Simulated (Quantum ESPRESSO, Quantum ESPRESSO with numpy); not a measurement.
# Band extrema and thermoelectric coefficients of NaMgBr3 (invented, perovskite type)

Aim: where do the bands of NaMgBr3 (invented, perovskite type) have their extrema, how heavy are electrons and holes, and what Seebeck coefficient follows?

Calculated with Quantum ESPRESSO 7.5; DFT PBE, scalar-relativistic, plane waves, GBRV ultrasoft pseudopotentials.

Most raw output is cut from this account.

## Step 1: The structure

It takes space group Pm-3m (No. 221, cubic). The conventional cell has a = 5.360 Å, b = 5.360 Å, c = 5.360 Å, α = 90.00°, β = 90.00°, γ = 90.00°. Nearest to Na lie 12 Br at 3.79 Å. Nearest to Mg lie 6 Br at 2.68 Å. Nearest to Br lie 2 Mg at 2.68 Å. Farther neighbours and most contacts between anions are not listed.

Coordinates:

```cif
data_structure
_symmetry_space_group_name_H-M 'P 1'
_symmetry_Int_Tables_number 1
_cell_length_a 5.3600
_cell_length_b 5.3600
_cell_length_c 5.3600
_cell_angle_alpha 90.000
_cell_angle_beta 90.000
_cell_angle_gamma 90.000
_cell_volume 153.99
loop_
_atom_site_label
_atom_site_type_symbol
_atom_site_fract_x
_atom_site_fract_y
_atom_site_fract_z
_atom_site_occupancy
Na1 Na 0.00000 0.00000 0.00000 1
Mg2 Mg 0.50000 0.50000 0.50000 1
Br3 Br 0.50000 0.50000 0.00000 1
Br4 Br 0.50000 0.00000 0.50000 1
Br5 Br 0.00000 0.50000 0.50000 1
```

## Step 2: A first look on a coarse mesh

A coarse mesh with broad smearing shows cheaply whether there is a gap and how far the cell is from rest. The later settings follow from it.

Input file probe.in:

```
&control
   calculation = 'scf'
   prefix = 'x'
   outdir = './tmp'
   pseudo_dir = './pseudo'
   tprnfor = .true.
   tstress = .true.
   verbosity = 'high'
/
&system
   ibrav = 0
   nat = 5
   ntyp = 3
   ecutwfc = 45.0
   ecutrho = 270.0
   occupations = 'smearing'
   smearing = 'gaussian'
   degauss = 0.01
/
&electrons
   conv_thr = 1.0d-07
   mixing_beta = 0.7
   electron_maxstep = 100
/
ATOMIC_SPECIES
 Na     22.9898  Na.upf
 Mg     24.3050  Mg.upf
 Br     79.9040  Br.upf
CELL_PARAMETERS angstrom
     5.360000000    0.000000000    0.000000000
     0.000000000    5.360000000    0.000000000
     0.000000000    0.000000000    5.360000000
ATOMIC_POSITIONS crystal
 Na     0.000000000   0.000000000   0.000000000
 Mg     0.500000000   0.500000000   0.500000000
 Br     0.500000000   0.500000000   0.000000000
 Br     0.500000000   0.000000000   0.500000000
 Br     0.000000000   0.500000000   0.500000000
K_POINTS automatic
 4 4 4 0 0 0
```

Started as:

```
OMP_NUM_THREADS=1 mpirun -n 4 pw.x -nk 4 -in probe.in > probe.out
```

Wall time 10 s (4 MPI ranks of Intel Xeon Platinum 8488C (Sapphire Rapids), shared host); peak memory 0.19 GiB; 39 s of CPU time.

A gap read on the k-mesh alone can miss the band edges.

Numbers from this step:

| Property | Result |
| --- | --- |
| free energy | -4921.3734 eV |
| energy per atom | -984.2747 eV |
| volume per atom | 30.80 Å³ |
| pressure | -0.6790 GPa |
| gap on the ground-state mesh | 2.637 eV |

The cell starts near rest (-0.7 GPa), and the mesh shows a gap of 2.64 eV.

## Step 3: Relaxing the structure

Gaps and masses hang on the geometry, which is therefore relaxed at this level first.

relax.in, as its differences from probe.in of step 2:

```diff
@@ -1,3 +1,3 @@
 &control
-   calculation = 'scf'
+   calculation = 'vc-relax'
    prefix = 'x'
@@ -7,3 +7,5 @@
    tstress = .true.
-   verbosity = 'high'
+   forc_conv_thr = 2.0d-05
+   etot_conv_thr = 1.0d-07
+   nstep = 40
 /
@@ -15,10 +17,14 @@
    ecutrho = 270.0
-   occupations = 'smearing'
-   smearing = 'gaussian'
-   degauss = 0.01
+   occupations = 'fixed'
+   nbnd = 22
 /
 &electrons
-   conv_thr = 1.0d-07
+   conv_thr = 1.0d-11
    mixing_beta = 0.7
    electron_maxstep = 100
+/
+&ions
+/
+&cell
+   press_conv_thr = 0.1
 /
```

Started as:

```
OMP_NUM_THREADS=1 mpirun -n 4 pw.x -nk 4 -in relax.in > relax.out
```

Elapsed: 59 s, on 4 MPI ranks; peak memory 0.2 GiB; 3.9 min of CPU time.

Step by step:

| step | energy less that of the first step (eV) | largest force (eV/Å) | volume (Å³) |
| --- | --- | --- | --- |
| 1 | 0.0000 | 0.0000 | 153.99 |
| 2 | -0.0021 | 0.0000 | 153.47 |
| 3 | -0.0046 | 0.0000 | 152.68 |
| 4 | -0.0074 | 0.0000 | 151.51 |
| 5 | -0.0089 | 0.0000 | 149.77 |
| 6 | -0.0089 | 0.0000 | 149.82 |
| 7 | -0.0081 | 0.0000 | 149.82 |

| conventional cell, symmetrised | before | after | change |
| --- | --- | --- | --- |
| a (Å) | 5.360 | 5.311 | -0.9 % |
| b (Å) | 5.360 | 5.311 | -0.9 % |
| c (Å) | 5.360 | 5.311 | -0.9 % |
| volume (Å³/atom) | 30.80 | 29.96 | -2.7 % |

Final coordinates:

```xyz
5
Lattice="5.3111 0.0000 0.0000 0.0000 5.3111 0.0000 0.0000 0.0000 5.3111" Properties=species:S:1:pos:R:3 pbc="T T T"
Na    0.0000    0.0000    0.0000
Mg    2.6556    2.6556    2.6556
Br    2.6556    2.6556    0.0000
Br    2.6556    0.0000    2.6556
Br    0.0000    2.6556    2.6556
```

This step gave:

```
free energy                  : -4921.3814 eV
energy per atom              : -984.2763 eV
volume per atom              : 29.96 Å³
pressure                     : 0.001 GPa
gap on the ground-state mesh : 2.744 eV
```

The cell shrank by 2.7 % in volume.

## Step 4: Ground state

The self-consistent density of the unstrained cell, on which its band runs build.

Input file scf.in:

```
&control
   calculation = 'scf'
   prefix = 'x'
   outdir = './tmp'
   pseudo_dir = './pseudo'
   tprnfor = .true.
   tstress = .true.
/
&system
   ibrav = 0
   nat = 5
   ntyp = 3
   ecutwfc = 45.0
   ecutrho = 270.0
   occupations = 'fixed'
   nbnd = 22
/
&electrons
   conv_thr = 1.0d-12
   mixing_beta = 0.7
   electron_maxstep = 100
/
ATOMIC_SPECIES
 Na     22.9898  Na.upf
 Mg     24.3050  Mg.upf
 Br     79.9040  Br.upf
CELL_PARAMETERS angstrom
     5.311130899    0.000000000    0.000000000
     0.000000000    5.311130899    0.000000000
     0.000000000    0.000000000    5.311130899
ATOMIC_POSITIONS crystal
 Na     0.000000000   0.000000000   0.000000000
 Mg     0.500000000   0.500000000   0.500000000
 Br     0.500000000   0.500000000   0.000000000
 Br     0.500000000   0.000000000   0.500000000
 Br     0.000000000   0.500000000   0.500000000
K_POINTS automatic
 4 4 4 0 0 0
```

Started as:

```
OMP_NUM_THREADS=1 mpirun -n 4 pw.x -nk 4 -in scf.in > scf.out
```

Elapsed: 12 s, on 4 MPI ranks; peak memory 0.19 GiB; 49 s of CPU time.

At this level the gap is 2.74 eV on the k-mesh of the self-consistent run, which can miss the band edges.

## Step 5: Bands over the whole zone

A mesh of 10×10×10 points at fixed density shows where the extrema lie and feeds the interpolation.

nscf.in, as its differences from scf.in of step 4:

```diff
@@ -1,3 +1,4 @@
 &control
-   calculation = 'scf'
+  verbosity = 'high'
+   calculation = 'nscf'
    prefix = 'x'
@@ -5,6 +6,5 @@
    pseudo_dir = './pseudo'
-   tprnfor = .true.
-   tstress = .true.
 /
 &system
+  nbnd = 31
    ibrav = 0
@@ -15,5 +15,6 @@
    occupations = 'fixed'
-   nbnd = 22
 /
 &electrons
+  diago_full_acc = .true.
+  diago_thr_init = 1.0d-9
    conv_thr = 1.0d-12
@@ -37,2 +38,2 @@
 K_POINTS automatic
- 4 4 4 0 0 0
+ 10 10 10 0 0 0
```

Started as:

```
OMP_NUM_THREADS=1 mpirun -n 4 pw.x -nk 4 -in nscf.in > nscf.out
```

Wall time 20 s (4 MPI ranks); peak memory 0.13 GiB.

Numbers from this step:

```
gap on the band mesh : 2.744 eV
```

## Step 6: Bands along a path

The levels are followed along a path through the zone.

A path through the symmetry points, for the eye.

bands.in, as its differences from nscf.in of step 5:

```diff
@@ -2,3 +2,3 @@
   verbosity = 'high'
-   calculation = 'nscf'
+   calculation = 'bands'
    prefix = 'x'
@@ -37,3 +37,12 @@
  Br     0.000000000   0.500000000   0.500000000
-K_POINTS automatic
- 10 10 10 0 0 0
+K_POINTS crystal
+ 50
+   0.000000000  0.000000000  0.000000000 1
+   0.000000000  0.062500000  0.000000000 1
+   0.000000000  0.125000000  0.000000000 1
+   0.000000000  0.187500000  0.000000000 1
+   0.000000000  0.250000000  0.000000000 1
+   0.000000000  0.312500000  0.000000000 1
+   0.000000000  0.375000000  0.000000000 1
+   0.000000000  0.437500000  0.000000000 1
+      [... 42 more points cut here ...]
```

Started as:

```
OMP_NUM_THREADS=1 mpirun -n 4 pw.x -nk 4 -in bands.in > bands.out
```

Elapsed: 18 s, on 4 MPI ranks; peak memory 0.12 GiB; 73 s of CPU time.

Electronic bands along the path, in eV, zero at the Fermi or highest occupied level of the dense run; v1 is the highest filled band, c1 the lowest empty one:

| point | v4 | v3 | v2 | v1 | c1 | c2 | c3 | c4 |
| --- | --- | --- | --- | --- | --- | --- | --- | --- |
| Γ | -0.80 | -0.53 | -0.53 | -0.53 | 2.74 | 3.21 | 7.05 | 7.05 |
| halfway | -0.99 | -0.91 | -0.61 | -0.61 | 3.68 | 3.91 | 6.70 | 7.25 |
| X | -1.26 | -1.01 | -0.62 | -0.62 | 4.99 | 5.04 | 5.57 | 7.54 |
| halfway | -1.25 | -0.90 | -0.83 | -0.38 | 5.16 | 5.50 | 6.23 | 7.17 |
| M | -1.23 | -1.23 | -1.12 | -0.01 | 5.25 | 6.79 | 6.79 | 6.89 |
| halfway | -1.02 | -0.83 | -0.81 | -0.44 | 4.25 | 4.49 | 7.02 | 7.15 |
| Γ | -0.80 | -0.53 | -0.53 | -0.53 | 2.74 | 3.21 | 7.05 | 7.05 |
| halfway | -1.56 | -0.43 | -0.43 | -0.43 | 4.59 | 4.73 | 6.29 | 7.51 |
| R | -1.11 | 0.00 | 0.00 | 0.00 | 3.89 | 5.85 | 5.85 | 5.85 |
| halfway | -1.31 | -0.53 | -0.42 | -0.30 | 4.75 | 5.60 | 6.60 | 6.68 |
| X | -1.26 | -1.01 | -0.62 | -0.62 | 4.99 | 5.04 | 5.57 | 7.54 |
| jump to R | -1.11 | 0.00 | 0.00 | 0.00 | 3.89 | 5.85 | 5.85 | 5.85 |
| halfway | -1.12 | -0.42 | -0.42 | -0.01 | 4.39 | 6.28 | 6.28 | 6.46 |
| M | -1.23 | -1.23 | -1.12 | -0.01 | 5.25 | 6.79 | 6.79 | 6.89 |

The path shows an indirect gap of 2.74 eV (valence top at R, conduction bottom at Γ). The least direct gap is 3.27 eV.

## Step 7: Curvature at the band edges

The curvature is taken from levels at small steps around each extremum, in 13 directions and at two step lengths.

bands.in, as its differences from that of step 6:

```diff
@@ -38,11 +38,11 @@
 K_POINTS crystal
- 50
+ 159
    0.000000000  0.000000000  0.000000000 1
-   0.000000000  0.062500000  0.000000000 1
-   0.000000000  0.125000000  0.000000000 1
-   0.000000000  0.187500000  0.000000000 1
-   0.000000000  0.250000000  0.000000000 1
-   0.000000000  0.312500000  0.000000000 1
-   0.000000000  0.375000000  0.000000000 1
-   0.000000000  0.437500000  0.000000000 1
-      [... 42 more points cut here ...]
+   0.006762342  0.000000000  0.000000000 1
+   0.000000000  0.006762342  0.000000000 1
+   0.000000000  0.000000000  0.006762342 1
+   0.004781698  0.004781698  0.000000000 1
+   0.004781698 -0.004781698  0.000000000 1
+   0.004781698  0.000000000  0.004781698 1
+   0.004781698  0.000000000 -0.004781698 1
+      [... 151 more points cut here ...]
```

The job ended after 68 s (4 MPI ranks; peak memory 0.13 GiB).

This step gave:

- gap: 2.744 eV
- least direct gap at the extrema: 3.272 eV

Principal masses from central differences at 0.008 and 0.03 1/Å; none where several bands meet, where no mass tensor could be fitted or where the gap at the point is too small for a parabola; 0.04 and 0.08 1/Å away from Γ, extrapolated to zero step, since the plane-wave count jumps with k. Band extrema:

| band | point | k1 | k2 | k3 | valleys in the zone | degeneracy | E - E_VBM (eV) | direct gap there (eV) | m1 (m_e) | m2 (m_e) | m3 (m_e) | DOS mass of one valley (m_e) | conductivity mass (m_e) | non-parabolicity (1/eV) |
| --- | --- | --- | --- | --- | --- | --- | --- | --- | --- | --- | --- | --- | --- | --- |
| conduction | Γ | 0 | 0 | 0 | 1 | 1 | 2.744 | 3.272 | 0.264 | 0.264 | 0.264 | 0.264 | 0.264 | - |
| valence | R | 0.5 | 0.5 | 0.5 | 1 | 3 | 0 | 3.886 | - | - | - | - | - | - |
| valence | Γ | 0 | 0 | 0 | 1 | 3 | -0.5283 | 3.272 | - | - | - | - | - | - |

Cartesian directions of the cell. Directional masses, by row:

| band | point | branch from the edge | offset from the edge (eV) | m along 100 (m_e) | m along 010 (m_e) | m along 001 (m_e) | m along 110 (m_e) | m along 101 (m_e) | m along 011 (m_e) | m along 111 (m_e) |
| --- | --- | --- | --- | --- | --- | --- | --- | --- | --- | --- |
| conduction | Γ | 1 | 0 | 0.264 | 0.264 | 0.264 | 0.264 | 0.264 | 0.264 | 0.264 |
| valence | R | 1 | 0 | 45.3 | 45.3 | 45.3 | 2.29 | 2.29 | 2.29 | 1.74 |
| valence | R | 2 | 0 | 0.723 | 0.723 | 0.723 | 1.03 | 1.03 | 1.03 | 0.903 |
| valence | R | 3 | 0 | 0.723 | 0.723 | 0.723 | 0.723 | 0.723 | 0.723 | 0.903 |
| valence | Γ | 1 | 0 | 1.92 | 1.92 | 1.92 | 7.38 | 7.38 | 7.38 | 3.85 |
| valence | Γ | 2 | 0 | 1.92 | 1.92 | 1.92 | 1.91 | 1.91 | 1.91 | 3.85 |
| valence | Γ | 3 | 0 | 0.353 | 0.353 | 0.353 | 0.31 | 0.31 | 0.31 | 0.298 |

Band alignment, in eV, zero at the valence-band maximum:

|  | energy (eV) |
| --- | --- |
| conduction Γ | 2.74 |
| valence R | 0.00 |
| valence R | 0.00 |
| valence R | 0.00 |
| valence Γ | -0.53 |
| valence Γ | -0.53 |
| valence Γ | -0.53 |

The refined gap is 2.744 eV, within a few meV of the value on the ground-state mesh. The valence top is threefold here, which spin–orbit coupling would split.

## Step 8: Transport from the interpolated bands

Boltzmann transport with one relaxation time: doping only moves the chemical potential, and τ drops out of the Seebeck and Hall coefficients.

This step: DFT PBE, scalar-relativistic, plane waves, GBRV ultrasoft pseudopotentials (Quantum ESPRESSO with numpy post-processing).

Numbers from this step:

```
hole density-of-states mass at 300 K     : 6.43 m_e, all valleys
electron density-of-states mass at 300 K : 0.264 m_e, all valleys; rough where light
gap used                                 : 2.744 eV
```

Rigid bands, constant relaxation time; rows that the mesh does not resolve are left out; x, y and z agree. Transport, by row, the first 40 of 48 rows:

| T (K) | doping (cm^-3, + holes) | mu - E_VBM (eV) | S x (uV/K) | sigma/tau x (1/(Ω m s)) | kappa_e/tau x (W/(m K s)) | S² sigma/tau x (W/(m K² s)) | R_H, B along z (cm³/C) | Lorenz number (1e-8 V²/K²) | conductivity mass (m_e) | minority/majority carriers | mean S with tau ~ 1/DOS (uV/K) |
| --- | --- | --- | --- | --- | --- | --- | --- | --- | --- | --- | --- |
| 300 | -1.00e21 | 3.551 | -18.6 | 6.12e19 | 4.46e14 | 2.11e10 | -0.00623 | 2.43 | 0.461 | 9.00e-61 | -6.9 |
| 300 | -3.00e20 | 3.24 | -27.9 | 2.22e19 | 1.66e14 | 1.73e10 | -0.0208 | 2.5 | 0.381 | 5.00e-55 | 12.2 |
| 300 | -1.00e20 | 3.012 | -39.2 | 8.68e18 | 6.18e13 | 1.33e10 | -0.0625 | 2.37 | 0.325 | 1.00e-50 | -16.9 |
| 300 | -3.00e19 | 2.868 | -81.1 | 2.88e18 | 1.91e13 | 1.89e10 | -0.208 | 2.21 | 0.294 | 9.20e-48 | -54.3 |
| 300 | -1.00e19 | 2.797 | -143.9 | 1.00e18 | 6.10e12 | 2.08e10 | -0.624 | 2.02 | 0.281 | 4.30e-46 | -103.9 |
| 300 | -3.00e18 | 2.749 | -232.8 | 3.06e17 | 1.77e12 | 1.66e10 | -2.09 | 1.92 | 0.276 | 9.10e-45 | -187 |
| 300 | -1.00e18 | 2.715 | -322.4 | 1.03e17 | 5.80e11 | 1.07e10 | -6.26 | 1.88 | 0.274 | 1.00e-43 | -275.3 |
| 300 | -1.00e17 | 2.653 | -518.5 | 1.03e16 | 5.76e10 | 2.77e9 | -62.6 | 1.86 | 0.273 | 1.10e-41 | -470.7 |
| 300 | 1.00e17 | 0.215 | 902.9 | 1.90e15 | 8.41e9 | 1.55e9 | 51.3 | 1.47 | 1.48 | 1.10e-41 | 888.3 |
| 300 | 1.00e18 | 0.1555 | 704.5 | 1.90e16 | 8.41e10 | 9.45e9 | 5.13 | 1.47 | 1.48 | 1.10e-43 | 689.9 |
| 300 | 3.00e18 | 0.127 | 609.8 | 5.71e16 | 2.52e11 | 2.12e10 | 1.71 | 1.47 | 1.48 | 1.20e-44 | 595.3 |
| 300 | 1.00e19 | 0.0957 | 506.1 | 1.90e17 | 8.42e11 | 4.87e10 | 0.513 | 1.48 | 1.48 | 1.10e-45 | 491.6 |
| 300 | 3.00e19 | 0.0668 | 411.5 | 5.70e17 | 2.54e12 | 9.66e10 | 0.171 | 1.48 | 1.48 | 1.20e-46 | 397.3 |
| 300 | 1.00e20 | 0.0338 | 308.1 | 1.89e18 | 8.57e12 | 1.80e11 | 0.0512 | 1.51 | 1.49 | 1.00e-47 | 294.7 |
| 300 | 3.00e20 | 1.00e-4 | 214.7 | 5.62e18 | 2.66e13 | 2.59e11 | 0.0171 | 1.58 | 1.5 | 9.00e-49 | 203.1 |
| 300 | 1.00e21 | -0.051 | 117.8 | 1.80e19 | 9.75e13 | 2.49e11 | 0.00513 | 1.81 | 1.57 | 3.80e-50 | 109.9 |
| 600 | -1.00e21 | 3.546 | -36.4 | 6.09e19 | 8.74e14 | 8.05e10 | -0.00624 | 2.39 | 0.463 | 1.60e-30 | -13.9 |
| 600 | -3.00e20 | 3.226 | -54.9 | 2.20e19 | 3.32e14 | 6.63e10 | -0.0209 | 2.52 | 0.384 | 2.50e-27 | 3.2 |
| 600 | -1.00e20 | 3.002 | -78.9 | 8.52e18 | 1.17e14 | 5.31e10 | -0.0627 | 2.29 | 0.331 | 5.90e-25 | -37.7 |
| 600 | -3.00e19 | 2.848 | -144 | 2.78e18 | 3.41e13 | 5.78e10 | -0.209 | 2.04 | 0.304 | 3.80e-23 | -101.1 |
| 600 | -1.00e19 | 2.76 | -223.8 | 9.58e17 | 1.11e13 | 4.80e10 | -0.627 | 1.92 | 0.294 | 6.20e-22 | -176 |
| 600 | -3.00e18 | 2.687 | -321.7 | 2.91e17 | 3.27e12 | 3.01e10 | -2.09 | 1.87 | 0.29 | 8.60e-21 | -271.3 |
| 600 | -1.00e18 | 2.626 | -414.6 | 9.74e16 | 1.08e12 | 1.67e10 | -6.27 | 1.86 | 0.289 | 8.30e-20 | -363.4 |
| 600 | -1.00e17 | 2.506 | -612.2 | 9.75e15 | 1.08e11 | 3.66e9 | -62.7 | 1.85 | 0.289 | 8.60e-18 | -560.7 |
| 600 | 1.00e17 | 0.4738 | 967.2 | 1.76e15 | 1.52e10 | 1.65e9 | 50.4 | 1.44 | 1.6 | 8.60e-18 | 954.3 |
| 600 | 1.00e18 | 0.3547 | 768.7 | 1.76e16 | 1.52e11 | 1.04e10 | 5.04 | 1.44 | 1.6 | 8.60e-20 | 755.8 |
| 600 | 3.00e18 | 0.2978 | 674.1 | 5.28e16 | 4.56e11 | 2.40e10 | 1.68 | 1.44 | 1.6 | 9.50e-21 | 661.2 |
| 600 | 1.00e19 | 0.2354 | 570.3 | 1.76e17 | 1.52e12 | 5.72e10 | 0.504 | 1.44 | 1.6 | 8.50e-22 | 557.5 |
| 600 | 3.00e19 | 0.1782 | 475.7 | 5.27e17 | 4.57e12 | 1.19e11 | 0.168 | 1.45 | 1.6 | 9.40e-23 | 462.9 |
| 600 | 1.00e20 | 0.1143 | 372.1 | 1.75e18 | 1.53e13 | 2.43e11 | 0.0504 | 1.46 | 1.61 | 8.20e-24 | 359.4 |
| 600 | 3.00e20 | 0.0527 | 278 | 5.22e18 | 4.67e13 | 4.03e11 | 0.0167 | 1.49 | 1.62 | 8.30e-25 | 265.5 |
| 600 | 1.00e21 | -0.0268 | 176.7 | 1.70e19 | 1.64e14 | 5.30e11 | 0.00496 | 1.61 | 1.66 | 5.40e-26 | 164.4 |
| 900 | -1.00e21 | 3.538 | -53.8 | 6.04e19 | 1.28e15 | 1.75e11 | -0.00626 | 2.35 | 0.467 | 2.40e-20 | -18.2 |
| 900 | -3.00e20 | 3.206 | -81.9 | 2.17e19 | 4.86e14 | 1.45e11 | -0.021 | 2.49 | 0.39 | 5.70e-18 | -10.1 |
| 900 | -1.00e20 | 2.981 | -118 | 8.28e18 | 1.71e14 | 1.15e11 | -0.063 | 2.3 | 0.34 | 3.10e-16 | -58.8 |
| 900 | -3.00e19 | 2.815 | -193.1 | 2.67e18 | 4.97e13 | 9.96e10 | -0.21 | 2.07 | 0.317 | 9.00e-15 | -137.4 |
| 900 | -1.00e19 | 2.705 | -278.3 | 9.13e17 | 1.62e13 | 7.07e10 | -0.63 | 1.98 | 0.309 | 1.10e-13 | -221.6 |
| 900 | -3.00e18 | 2.603 | -378.5 | 2.76e17 | 4.83e12 | 3.96e10 | -2.1 | 1.94 | 0.306 | 1.40e-12 | -321 |
| 900 | -1.00e18 | 2.515 | -472.1 | 9.24e16 | 1.61e12 | 2.06e10 | -6.3 | 1.93 | 0.305 | 1.30e-11 | -414.4 |
| 900 | -1.00e17 | 2.335 | -670.1 | 9.25e15 | 1.60e11 | 4.15e9 | -63 | 1.93 | 0.305 | 1.30e-9 | -612.3 |

Mean of the diagonal. Table of Seebeck coefficient by p-type doping:

| p-type doping (cm^-3) | 300 K (μV/K) | 600 K (μV/K) | 900 K (μV/K) |
| --- | --- | --- | --- |
| 1.0e17 | 903 | 967 | 1005 |
| 1.0e18 | 704 | 769 | 807 |
| 3.0e18 | 610 | 674 | 712 |
| 1.0e19 | 506 | 570 | 608 |
| 3.0e19 | 412 | 476 | 514 |
| 1.0e20 | 308 | 372 | 410 |
| 3.0e20 | 215 | 278 | 316 |
| 1.0e21 | 118 | 177 | 214 |

The density of states has structure finer than the step of the table below, so its rows give means over 0.2 eV, whole bins alone (the curve runs from -1.5 to 4.24 eV). Peaks (eV: height): -1.22: 11.8, -0.54: 12.7.

Density of states against energy, zero at the valence-band maximum; means over each step:

| energy (eV) | density of states (states/eV/cell) |
| --- | --- |
| -1.4 | 4.76 |
| -1.2 | 7.74 |
| -1.0 | 5.28 |
| -0.8 | 7.60 |
| -0.6 | 9.84 |
| -0.4 | 5.86 |
| -0.2 | 3.71 |
| 0.0 | 1.45 |
| 0.2 | 0 |
| 0.4 | 0 |
| 0.6 | 0 |
| 0.8 | 0 |
| 1.0 | 0 |
| 1.2 | 0 |
| 1.4 | 0 |
| 1.6 | 0 |
| 1.8 | 0 |
| 2.0 | 0 |
| 2.2 | 0 |
| 2.4 | 0 |
| 2.6 | 0 |
| 2.8 | 0.0307 |
| 3.0 | 0.0887 |
| 3.2 | 0.170 |
| 3.4 | 0.346 |
| 3.6 | 0.476 |
| 3.8 | 0.623 |
| 4.0 | 0.936 |

Settings: bands on 10×10×10 points, 416 star functions (5 a point), sums on 70×70×70; no shift of the gap.

The thermal density-of-states mass of electrons, 0.26 mₑ, agrees with 0.26 mₑ from the curvature and the valley count.

## Step 9: Summary of results

- gap: 2.744 eV, indirect
- valence-band maximum: R
- conduction-band minimum: Γ
- electron masses (mₑ): 0.264, 0.264, 0.264
- hole masses along [100], from the top branch down (mₑ): 45.3, 0.723, 0.723
- hole masses along [111], from the top branch down (mₑ): 1.74, 0.903, 0.903
- Seebeck coefficient at 300 K, n-type 1e19 cm⁻³ (x, y, z): -144, -144, -144 µV/K
- Seebeck coefficient at 300 K, p-type 1e19 cm⁻³ (x, y, z): 506, 506, 506 µV/K

**Reading.** NaMgBr3 (invented, perovskite type) has an indirect gap of 2.74 eV at this level, from R to Γ, with conductivity masses of 0.26 mₑ (from the curvature) for electrons and 1.5 mₑ (thermal average) for holes. The conduction valley is nearly isotropic. The valence top is 3-fold degenerate, so holes have several branches whose masses depend on direction. Spin–orbit coupling, left out here, would split a branch off, which lowers the hole density of states and the p-type Seebeck coefficient. At 1e20 cm⁻³ and 300 K the power factor over τ is larger for holes, by a factor of 14; equal relaxation times are assumed, which favours heavy bands. Between 1e17 and 1e18 cm⁻³ the Seebeck coefficient of holes falls by 198 µV/K, the (k/e) ln 10 = 198 µV/K a decade of a non-degenerate gas. At 300 K and 1e18 cm⁻³ the holes give a Lorenz number of 1.47e-8 V²/K², against 1.86e-8 for one parabolic band: bands that are flat along one direction or narrow against kT pull it down (1.49e-8 in two dimensions). Semilocal functionals usually give gaps that are too small, and light masses that are too light along with them. Spin–orbit coupling is left out, which can shift and split bands of the heavier elements. The structure was built on a prototype and is not known to exist; its stability against other structures was not tested. A zone-centre mode is imaginary: this structure is unstable and would distort.

[Launcher and loader lines and one remark on files are left out of these logs.]

[Logs are printed without paths, hosts, clocks, repeated set-up lines and the standing remarks that a program may print on its own settings, such as how far it seeks lower states.]

[Hosts, paths, dates, database ids (printed as entryN), source tags and the programs' standing remarks are cut or masked in the printed files.]
